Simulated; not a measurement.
**Te2Pt (1T sheet): how robust is the cRPA U?**

Aim: hold the target of a cRPA run on Te2Pt (1T sheet) and move one thing at a time.

Method: constrained RPA on PBEsol, plane waves, PAW.

## Step 1: The structure

The cell holds 3 atoms: 1 Pt and 2 Te. Cell: a = 3.973 Å, b = 3.973 Å, c = 30.559 Å, α = 90.0°, β = 90.0°, γ = 120.0°. Vacuum lies along c.

The structure was relaxed with PBEsol. The structure was generated from a model, not taken from a measurement. The runs that relaxed it are not among those shown. The program's search for lower electronic states was switched off, so nothing shows that the state found is the lowest. Spin-orbit coupling is left out unless a step names it. The default PAW set here is soft_2. Its files were made with PBE. The Coulomb interaction is cut off across the vacuum.

## Step 2: Base: Pt t2g + anion p, bands v9 to v1, 6×6×1 mesh, medium accuracy

Constrained RPA screens the interaction with every transition except those inside the target bands, which a later many-body model would treat itself.

The input, input.yaml:

```yaml
crystal:
  lattice:
    - [0.0, 2.80908824, 2.80908824]
    - [2.80908824, -2.80908824, 0.0]
    - [17.64338601, 17.64338601, -17.64338601]
  atoms:
    - { symbol: Pt, position: [0.0, 0.0, 0.317082818] }
    - { symbol: Te, position: [0.3333333333, 0.6666666667, 0.3620681304] }
    - { symbol: Te, position: [0.6666666667, 0.3333333333, 0.2720975056] }
  periodic: [true, true, false]
kpoints:
  mp_grid: { grid: [6, 6, 1] }
hamiltonian:
  xc: pbesol
scf:
  occupations: { method: gaussian, width: 0.08 }
  n_extra_bands: 19
  max_iter: 150
  lower_state_search: "off"
output:
  crpa:
    kmesh: [6, 6, 1]
    target_bands: [v9, v1]
    projections:
      - { species: Pt, l: d, shell: 5, orbitals: [dxz, dyz, dxy] }
      - { species: Te, l: p, shell: 5 }
  local_orbitals:
    kmesh: [12, 12, 1]
    orbitals:
      - { species: Pt, l: d, shell: 5, orbitals: [dxz, dyz, dxy] }
      - { species: Te, l: p, shell: 5 }
    window: { bands: [v9, v1] }
    seedname: lo
```

Run with:

```console
$ dft run input.yaml --threads 8 --pin off --max-ram 14745MiB --backend cpu --events-out ev --progress --plain --runs-dir out
```

Numbers of over 12 decimals in the logs are rounded to 6 here.

What it wrote:

```text
scf.n_extra_bands = 19 over 25 filled bands (N_el = 50.0): the run solves 44 bands
Engine: dft, aarch64-unknown-linux-gnu
Pseudopotentials: kind: paw
Pseudopotential: Pt, paw, valence charge 18, recommended cutoff 420 eV (normal), Pt.paw
Pseudopotential: Te, paw, valence charge 16, recommended cutoff 420 eV (normal), Te.paw
Functional definition: PBEsol
  exchange = pbesol_x
  correlation = pbesol_c
Crystal: 3 atoms, lattice volume = 417.671 Å³
Basis set: ecut = 420 eV, 8215 PW (Γ)
Bands: 44, of which v1, the nominal top of the filled ones, is band 25 counted from 1 (24 counted from 0)
Symmetry: 12 space group operations
Space group: P-3m1 (ITA 164), of the structure as read, at distance tolerance 7.5e-5 Å
k-points: 7 of 36
Non-local potential: Pt, projectors of the file, l = 0: 3, l = 1: 2, l = 2: 2, l = 3: 1
Non-local potential: Te, projectors of the file, l = 0: 2, l = 1: 2, l = 2: 2, l = 3: 2
PAW form: soft (Blöchl's): semilocal exchange-correlation on the pseudo side does not see the compensation charge
PAW frozen core: Pt, regenerated for the run's functional, and the local potential with it (the file was generated under x = pbe(κ = 0.804, μ = 0.219515), c = pbe(β = 0.066725))
PAW frozen core: Te, regenerated for the run's functional, and the local potential with it (the file was generated under x = pbe(κ = 0.804, μ = 0.219515), c = pbe(β = 0.066725))
PAW one-centre angular grid: Pt, 590 points (default); XC on 64 Gauss nodes
PAW one-centre angular grid: Te, 590 points (default); XC on 64 Gauss nodes
Initial density: superposition of atomic densities (neutral atoms: chi_scale 0, normalization atom), corrected by the library's trained network
Initial wavefunctions: pseudopotential atomic-orbital guess
Functional: x = pbesol(κ = 0.804, μ = 0.123457), c = pbesol(β = 0.046)
SCF iter   1: F=—  HF=-26187.786355 eV  |F-HF|=—  |Δ(HF+E_count)|=         —  Δρ=2.28e-3  dr2=2.47e-2  ethr=1.77e-3  ⟨swp⟩=12.4  Hψ=2184  notcnv=0  defer=46
preconditioner: auto → Resta (q_TF=auto, 1.915 Å⁻¹)  ε∞=1.5  [insulator: Δε(μ)=1.025 eV  Ē_g=12.004 eV  σ=0.080 eV  W_gap=1.00  n_scr=48 (ndim 8)  ℏωp=8.5 eV  f_vac=0.777  D(μ)=0.00/eV (n_scr^D=0)  ε∞_Penn≈1.5  vacuum switching on, ρ_ref=1.0e-2 e/Å³]
SCF iter   2: F=—  HF=-26187.783867 eV  |F-HF|=—  |Δ(HF+E_count)|=   2.49e-3  Δρ=1.69e-3  dr2=2.62e-2  ethr=4.94e-5  ⟨swp⟩=3.1  Hψ=671  notcnv=0  defer=82
SCF iter   3: F=—  HF=-26187.779874 eV  |F-HF|=—  |Δ(HF+E_count)|=   3.99e-3  Δρ=5.86e-4  dr2=1.46e-3  ethr=4.94e-5  ⟨swp⟩=3.1  Hψ=339  notcnv=0  defer=82
SCF iter   4: F=—  HF=-26187.779847 eV  |F-HF|=—  |Δ(HF+E_count)|=   2.65e-5  Δρ=1.67e-4  dr2=4.45e-5  ethr=2.92e-6  ⟨swp⟩=3.4  Hψ=401  notcnv=0  defer=82
[...]
SCF converged after 7 iterations
Free energy (F): -26187.779931 eV
Harris-Foulkes:  -26187.779931 eV  (|F-HF|=3.37e-8)
Internal energy: -26187.779931 eV  (E = F + TS)
E sigma→0 (E₀):  -26187.779931 eV
Fermi energy:    -4.298301 eV
--- Per-component energies (eV) ---
  E_band       = -1599.242323
  E_kinetic    = 1001.353537
  E_local      = -107891.001918  (includes V_loc(G=0)·N_el)
  E_nonlocal   = -413.606917
  E_hartree    = 53634.213605
  E_xc         = -507.635432
  E_vxc        = -511.447740  (∫ρ·V_xc dr)
  E_paw        = -18486.490600  (= ΣΔE_a)
  E_vpaw       = -1052.951174  (= ΣTr[D̂ρ^β])
  E_aug_tail   = -0.000178  (compensation charges beyond the density's cutoff)
  E_ewald      = 46474.351361
  E_core_change = 1.036612  (= ΣΔE_core)
  E_smearing   = -0.000000  (= −TS)
  E_closure    = -0.000000  (closes the sum)
  Σ components = -26187.779931   (vs F -26187.779931, Δ=0.00e0)
--- Band table (eV; the first three rows and the last of 7) ---
  k-point 0: bands = [... 21 lower, -6.7530, -5.4876, -4.7894, -4.7894, -2.3507, -2.3507, -0.8770 (-0.8774°), -0.7895 (-0.7897°), ... 15 higher]
  k-point 1: bands = [... 21 lower, -7.2743, -5.5707, -5.1029, -5.0823, -3.8002, -2.6714, -0.2586 (-0.2600°), -0.2160 (-0.2164°), ... 15 higher]
  k-point 2: bands = [... 21 lower, -7.7257, -6.8135, -6.1245, -5.7811, -3.5524, -2.7143, -1.3962, 0.4802 (0.4801°), ... 15 higher]
  k-point 6: bands = [... 21 lower, -8.0220, -7.4012, -6.5167, -6.5167, -3.7197, -3.7197, -0.3262, 1.8444, ... 15 higher]
  ° read free of the cell's end (the report's vacuum.weakly_bound_levels)
  °? not known for the slab's own: over its row's bound_up_to_ev there, or no deeper under its free states than its continued_xc_part_ev in size
--- cRPA (band scheme, projected local orbitals): target bands 17..25 (1-based), 9 Wannier function(s), 6×6×1 mesh, 50 bands' worth read of 55 solved, ecut_chi 136.0 eV, v(q+G=0) probe_charge, pair densities all_electron ---
  χ-basis size per q: N_G = 1494..1530
  window electrons = 18.0000, filled by tetrahedron_uncorrected; constrained ε̄⁻¹(q = 0, 0) head = 0.378914; min gauge Gram eig = 0.2012
  Kanamori averages over each shell's own Wannier functions (sites counted from 0, functions from 1):
  Each shell's averages of U are screened by what lies outside the whole window alone: parameters of one model of all the shells.
    Site 0, 5D, 3 of 5 d orbitals (Wannier functions 1, 2, 3; wannier90's mr 2, 3, 5):
      screened: U = 2.9150 eV, U' = 2.0481 eV, J = 0.4207 eV
      screened, to within: U = 3.0e-3 eV, U' = 3.0e-3 eV, J = 6.7e-4 eV
      bare: V = 14.7660 eV, V' = 13.5250 eV, J = 0.6078 eV
    Site 1, 5P, 3 of 3 p orbitals (Wannier functions 4, 5, 6; wannier90's mr 1, 2, 3):
      screened: U = 2.0044 eV, U' = 1.2127 eV, J = 0.1827 eV
      screened, to within: U = 2.3e-3 eV, U' = 2.3e-3 eV, J = 2.9e-4 eV
      bare: V = 9.0208 eV, V' = 7.0127 eV, J = 0.3581 eV
    Site 2, 5P, 3 of 3 p orbitals (Wannier functions 7, 8, 9; wannier90's mr 1, 2, 3):
      screened: U = 2.0044 eV, U' = 1.2127 eV, J = 0.1827 eV
      screened, to within: U = 2.3e-3 eV, U' = 2.3e-3 eV, J = 2.9e-4 eV
      bare: V = 9.0208 eV, V' = 7.0127 eV, J = 0.3581 eV
  Hermiticity witness max|P − P†| over intra, direct and exchange elements: 1.55e-14 eV (screened), 8.37e-17 eV (bare)
  Reality witness max|Im| over intra, direct and exchange elements: 2.12e-12 eV (screened), 8.70e-12 eV (bare)
```

Run time: 6.6 min. Hardware: 8 threads of Arm Neoverse V2, shared host; peak memory 4.1 GiB.

In the SCF lines HF is the Harris–Foulkes energy and dr2 the Hartree energy of the density residual, in eV; the loop may stop once dr2 is under the threshold and the program's other checks hold. Hψ counts applications of the Hamiltonian.

This step gave:

| Item | Value |
| --- | --- |
| U | 2.915 eV |
| U prime (inter-orbital) | 2.048 eV |
| J | 0.4207 eV |
| bare V | 14.77 eV |
| bare J | 0.6078 eV |
| stated bound on U | 0.002972 eV |
| U over bare V | 0.1974 |
| electrons in the window | 18 |
| head of the constrained inverse dielectric matrix | 0.3789 |
| least eigenvalue of the projection's overlap | 0.2012 |
| target functions | 9 |
| bands in the sums | 50 |
| r.m.s. miss of the model bands | 0.006534 eV |
| width of the target bands | 6.405 eV |
| weight of the projected orbitals in the window | 0.9311 |

On the Pt t2g shell, screening brings the on-site interaction from 14.8 eV down to U = 2.91 eV.

## Step 3: Changed: 3×3×1 mesh

input.yaml, as its differences from that of step 2:

```diff
@@ -21,3 +21,3 @@
   crpa:
-    kmesh: [6, 6, 1]
+    kmesh: [3, 3, 1]
     target_bands: [v9, v1]
@@ -26,8 +26 @@
       - { species: Te, l: p, shell: 5 }
-  local_orbitals:
-    kmesh: [12, 12, 1]
-    orbitals:
-      - { species: Pt, l: d, shell: 5, orbitals: [dxz, dyz, dxy] }
-      - { species: Te, l: p, shell: 5 }
-    window: { bands: [v9, v1] }
-    seedname: lo
```

What it wrote:

```text
[...]
Crystal: 3 atoms, lattice volume = 417.671 Å³
Basis set: ecut = 420 eV, 8215 PW (Γ)
Bands: 44, of which v1, the nominal top of the filled ones, is band 25 counted from 1 (24 counted from 0)
Symmetry: 12 space group operations
[...]
k-points: 7 of 36
[...]
SCF iter   1: F=—  HF=-26187.786355 eV  |F-HF|=—  |Δ(HF+E_count)|=         —  Δρ=2.28e-3  dr2=2.47e-2  ethr=1.77e-3  ⟨swp⟩=12.4  Hψ=2184  notcnv=0  defer=46
[...]
SCF iter   7: F=-26187.779931 eV  HF=-26187.779931 eV  |F-HF|=3.37e-8  |Δ(HF+E_count)|=   1.66e-7  Δρ=3.55e-6  dr2=3.95e-8  ethr=2.00e-10  ⟨swp⟩=23.7  Hψ=2780  notcnv=0
SCF 1 converged in 7 iterations: F = -26187.779931 eV  dr2 = 3.95e-8
[...]
NSCF: frozen V_eff on 3 k-points
[...]
cRPA screening: q 1/9
cRPA screening: q 2/9
cRPA screening: q 6/9 (q-point 5)
cRPA screening: q 8/9 (q-point 6)
SCF converged after 7 iterations
[...]
k-point 6: bands = [... 21 lower, -8.0220, -7.4012, -6.5167, -6.5167, -3.7197, -3.7197, -0.3262, 1.8444, ... 15 higher]
  ° read free of the cell's end (the report's vacuum.weakly_bound_levels)
[...]
χ-basis size per q: N_G = 1496..1530
[...]
Site 0, 5D, 3 of 5 d orbitals (Wannier functions 1, 2, 3; wannier90's mr 2, 3, 5):
      screened: U = 3.3668 eV, U' = 2.5032 eV, J = 0.4185 eV
      screened, to within: U = 5.9e-3 eV, U' = 5.9e-3 eV, J = 7.8e-4 eV
      bare: V = 14.7629 eV, V' = 13.5269 eV, J = 0.6046 eV
    Site 1, 5P, 3 of 3 p orbitals (Wannier functions 4, 5, 6; wannier90's mr 1, 2, 3):
      screened: U = 2.4815 eV, U' = 1.7040 eV, J = 0.1797 eV
      screened, to within: U = 4.9e-3 eV, U' = 4.9e-3 eV, J = 4.4e-4 eV
      bare: V = 9.1000 eV, V' = 7.1518 eV, J = 0.3439 eV
    Site 2, 5P, 3 of 3 p orbitals (Wannier functions 7, 8, 9; wannier90's mr 1, 2, 3):
      screened: U = 2.4815 eV, U' = 1.7040 eV, J = 0.1797 eV
      screened, to within: U = 4.9e-3 eV, U' = 4.9e-3 eV, J = 4.4e-4 eV
      bare: V = 9.1000 eV, V' = 7.1518 eV, J = 0.3439 eV
[...]
[key lines of the parts left out:]
Free energy (F): -26187.779931 eV
Fermi energy:    -4.298301 eV
```

Run time: 57 s. Hardware: 8 threads; peak memory 3.2 GiB.

Numbers from this step:

```
U                                                 : 3.367 eV
U prime (inter-orbital)                           : 2.503 eV
J                                                 : 0.4185 eV
bare V                                            : 14.76 eV
bare J                                            : 0.6046 eV
stated bound on U                                 : 0.005809 eV
U over bare V                                     : 0.2281
electrons in the window                           : 18
head of the constrained inverse dielectric matrix : 0.5206
least eigenvalue of the projection's overlap      : 0.2012
target functions                                  : 9
bands in the sums                                 : 50
width of the target bands                         : 6.405 eV
weight of the projected orbitals in the window    : 0.9311
```

On the Pt t2g shell, screening brings the on-site interaction from 14.8 eV down to U = 3.37 eV.

## Step 4: Changed: accuracy high

input.yaml, as its differences from that of step 3:

```diff
@@ -21,3 +21,3 @@
   crpa:
-    kmesh: [3, 3, 1]
+    kmesh: [6, 6, 1]
     target_bands: [v9, v1]
@@ -26 +26,2 @@
       - { species: Te, l: p, shell: 5 }
+    accuracy: high
```

What it wrote:

```text
[...]
Crystal: 3 atoms, lattice volume = 417.671 Å³
Basis set: ecut = 420 eV, 8215 PW (Γ)
Bands: 44, of which v1, the nominal top of the filled ones, is band 25 counted from 1 (24 counted from 0)
Symmetry: 12 space group operations
[...]
k-points: 7 of 36
[...]
screened: U = 2.0046 eV, U' = 1.2128 eV, J = 0.1827 eV
      screened, to within: U = 2.8e-4 eV, U' = 2.8e-4 eV, J = 3.2e-5 eV
      bare: V = 9.0208 eV, V' = 7.0127 eV, J = 0.3581 eV
    Site 2, 5P, 3 of 3 p orbitals (Wannier functions 7, 8, 9; wannier90's mr 1, 2, 3):
      screened: U = 2.0046 eV, U' = 1.2128 eV, J = 0.1827 eV
      screened, to within: U = 2.8e-4 eV, U' = 2.8e-4 eV, J = 3.2e-5 eV
      bare: V = 9.0208 eV, V' = 7.0127 eV, J = 0.3581 eV
[...]
[key lines of the parts left out:]
SCF converged after 7 iterations
Free energy (F): -26187.779931 eV
Fermi energy:    -4.298301 eV
```

Run time: 7.6 min. Hardware: 8 threads; peak memory 4.2 GiB; 59 min of CPU time.

This step gave:

```yaml
u: 2.915 eV
u_prime_inter_orbital: 2.048 eV
j: 0.4207 eV
bare_v: 14.77 eV
bare_j: 0.6078 eV
stated_bound_on_u: 3.49e-4 eV
u_over_bare_v: 0.1974
electrons_in_the_window: 18
head_of_the_constrained_inverse_dielectric_matrix: 0.3789
least_eigenvalue_of_the_projection_s_overlap: 0.2012
target_functions: 9
bands_in_the_sums: 50
width_of_the_target_bands: 6.405 eV
weight_of_the_projected_orbitals_in_the_window: 0.9311
```

On the Pt t2g shell, screening brings the on-site interaction from 14.8 eV down to U = 2.92 eV.

## Step 5: Changed: sums over states on smooth products

input.yaml, as its differences from that of step 4:

```diff
@@ -26,2 +26,5 @@
       - { species: Te, l: p, shell: 5 }
-    accuracy: high
+    accuracy: sum_over_states
+    pair_densities: pseudo
+    n_empty_bands: 50
+    ecut_chi: 136
```

What it wrote:

```text
[...]
Crystal: 3 atoms, lattice volume = 417.671 Å³
Basis set: ecut = 420 eV, 8215 PW (Γ)
Bands: 44, of which v1, the nominal top of the filled ones, is band 25 counted from 1 (24 counted from 0)
Symmetry: 12 space group operations
[...]
k-points: 7 of 36
[...]
screened: U = 3.1208 eV, U' = 2.0544 eV, J = 0.5141 eV
      bare: V = 14.7660 eV, V' = 13.5250 eV, J = 0.6078 eV
    Site 1, 5P, 3 of 3 p orbitals (Wannier functions 4, 5, 6; wannier90's mr 1, 2, 3):
      screened: U = 2.1840 eV, U' = 1.2349 eV, J = 0.2187 eV
      bare: V = 9.0208 eV, V' = 7.0127 eV, J = 0.3581 eV
    Site 2, 5P, 3 of 3 p orbitals (Wannier functions 7, 8, 9; wannier90's mr 1, 2, 3):
      screened: U = 2.1840 eV, U' = 1.2349 eV, J = 0.2187 eV
      bare: V = 9.0208 eV, V' = 7.0127 eV, J = 0.3581 eV
[...]
[key lines of the parts left out:]
SCF converged after 7 iterations
Free energy (F): -26187.779931 eV
Fermi energy:    -4.298301 eV
```

It took 25 s on 8 threads; peak memory 1.3 GiB; 3 min of CPU time.

This variant gives U = 3.12 eV against 2.91 eV. It is a finite sum over empty states with no bound on its error and stays out of the table below.

## Step 6: Changed: spin-orbit coupling, which the program doesn't serve

This step: constrained RPA on PBEsol with spin-orbit coupling, plane waves, PAW.

input.yaml, as its differences from that of step 5:

```diff
@@ -19,2 +19,5 @@
   lower_state_search: "off"
+magnetization:
+  noncollinear: true
+  spin_orbit: true
 output:
@@ -26,5 +29 @@
       - { species: Te, l: p, shell: 5 }
-    accuracy: sum_over_states
-    pair_densities: pseudo
-    n_empty_bands: 50
-    ecut_chi: 136
```

What it wrote:

```text
Error: output.crpa with magnetization.noncollinear: true — the cRPA pipeline runs scalar-band solve channels only (unpolarised or collinear) — spinor oscillator elements are not implemented; use a collinear or unpolarised deck, or drop the output.crpa: request
```

The job ended after 0.02 s (8 threads; peak memory 0.034 GiB).

The input was rejected at the start.

The program's message: “Error: output.crpa with magnetization.noncollinear: true — the cRPA pipeline runs scalar-band solve channels only (unpolarised or collinear) — spinor oscillator elements are not implemented; use a col …”

The fault put into this input: spin-orbit coupling, which the program doesn't serve.

(Part 1 of 2 ends here.)

[Paths, hosts, dates, memory and timing lines, banners, echoed tables and standing remarks are left out of the program output.]

[Logs are printed without paths, hosts, clocks, repeated set-up lines and the standing remarks that a program may print on its own settings, such as how far it seeks lower states.]

[Runs of the session that timed out or met a known fault of the program may be left out.]

[Hosts, paths, dates, database ids (printed as entryN), source tags and the programs' standing remarks are cut or masked in the printed files.]
